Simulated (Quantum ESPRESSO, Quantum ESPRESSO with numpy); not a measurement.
# CdF2 (invented, CdI2 type): electron mobility, acoustic against temperature, fitted and tested on a withheld row

System: CdF2 (invented, CdI2 type), 1 Cd and 2 F in the cell, space group P-3m1. Cell as run: a = 3.547, b = 3.547, c = 4.636 Å, angles 90.0, 90.0, 120.0°, 3 atoms. From the study “CdF2 (invented, CdI2 type): polar coupling, polarons and model mobilities”.

Method: DFT PBE, scalar-relativistic, plane waves, GBRV ultrasoft pseudopotentials (Quantum ESPRESSO 7.5). Settings shared by all rows: cutoff 45 Ry, fixed occupations. The continuum model cannot tell whether a carrier traps itself on a few atoms, as holes do in many halides and oxides. Two models stand side by side: the polaron model dresses the carrier and counts polar modes alone, while the relaxation-time model keeps the bare mass and adds acoustic and impurity scattering, so their mobilities need not agree. Hellwarth's formula also reads low where kT is well under the phonon energy, by about 3kT/2ħω. These are closed-form models on parabolic, isotropic bands, good for trends.

Models at n = N_ionised = 1e16 cm^-3; no intervalley or optical deformation scattering.

Results; the value marked ? is withheld:

```csv
temperature (K),"electron mobility, acoustic (cm²/Vs)"
100,33600
150,18300
200,11900
300,6470
400,4200
500,?
700,1810
```

**Question.** Choose a law, fit it, and give the withheld electron mobility, acoustic (temperature = 500 K).

**Law.** Phonon-limited mobilities often follow a power of the temperature over a limited range, a straight line of ln μ against ln T. Only rows from 200 K up are used. In symbols, ln μ = c0 + c1 ln T, with electron mobility, acoustic in cm²/Vs.

**Fit.** Least squares on 4 rows: the means are 5.88617 for ln T and 8.50077 for ln μ; the sums about the means are Sxx = 0.832076 and Sxy = -1.25074. So c1 = Sxy/Sxx = -1.5032 and c0 = 8.50077 − c1 × 5.88617 = 17.349.

```csv
temperature (K),ln T,ln μ,computed,fit,computed − fit
200,5.2983,9.3843,11900,11903.6,-3.6
300,5.7038,8.7749,6470,6470.8,-0.8
400,5.9915,8.3428,4200,4198.9,1.1
700,6.5511,7.5011,1810,1810.6,-0.6
```

The exponent is c1 = -1.5, so μ goes as T^-1.5 over this range. This recovers the T^(−3/2) law that the deformation-potential formula has built in.

**Prediction.** At temperature = 500 K, ln T = 6.2146, the fit gives ln μ = 8.0072, so the law predicts 3002.5 cm²/Vs. The computed value is 3010 cm²/Vs, 7.5 above the prediction (0.2 % of it). The row lies between fitted rows, so this is an interpolation.

Measured cost of this study's runs, whether or not they are used above (PBE, CdF2, 3 atoms, cutoff 45 Ry), on shared hosts:

| program | run | k-mesh | dense mesh | hardware | runs | wall time |
| --- | --- | --- | --- | --- | --- | --- |
| Quantum ESPRESSO's pw.x | SCF | 6×6×4 | – | 4 MPI ranks of Arm Neoverse V2 | 1 | 2.8 s |
| Quantum ESPRESSO's pw.x | cell relaxation | 9×9×4 | – | 4 MPI ranks of Arm Neoverse V2 | 1 | 73 s |
| Quantum ESPRESSO's pw.x | SCF | 9×9×4 | – | 4 MPI ranks of Arm Neoverse V2 | 1 | 6.2 s |
| Quantum ESPRESSO's pw.x | states at fixed density | 18×18×10 | 18×18×10 | 4 MPI ranks of Arm Neoverse V2 | 1 | 34 s |
| Quantum ESPRESSO's pw.x | bands at fixed density | – | – | 4 MPI ranks of Arm Neoverse V2 | 8 | 1.1 to 16 s each |
| Quantum ESPRESSO's pw.x | relaxation of atoms | 6×6×4 | – | 4 MPI ranks of Arm Neoverse V2 | 6 | 13 to 24 s each |
| Quantum ESPRESSO's ph.x | phonons by linear response | 9×9×4 | – | 4 MPI ranks of Arm Neoverse V2 | 1 | 2.2 min |
| Quantum ESPRESSO's dynmat.x | zone-centre modes, IR and Raman | 9×9×4 | – | 1 thread of Arm Neoverse V2 | 3 | 0.47 s each |

Each time is that of one step. Some steps read the files of earlier runs, which need not all be listed here.

[Launcher and loader lines and one remark on files are left out of these logs.]

[Logs are printed without paths, hosts, clocks, repeated set-up lines and the standing remarks that a program may print on its own settings, such as how far it seeks lower states.]

[Hosts, paths, dates, database ids (printed as entryN), source tags and the programs' standing remarks are cut or masked in the printed files.]
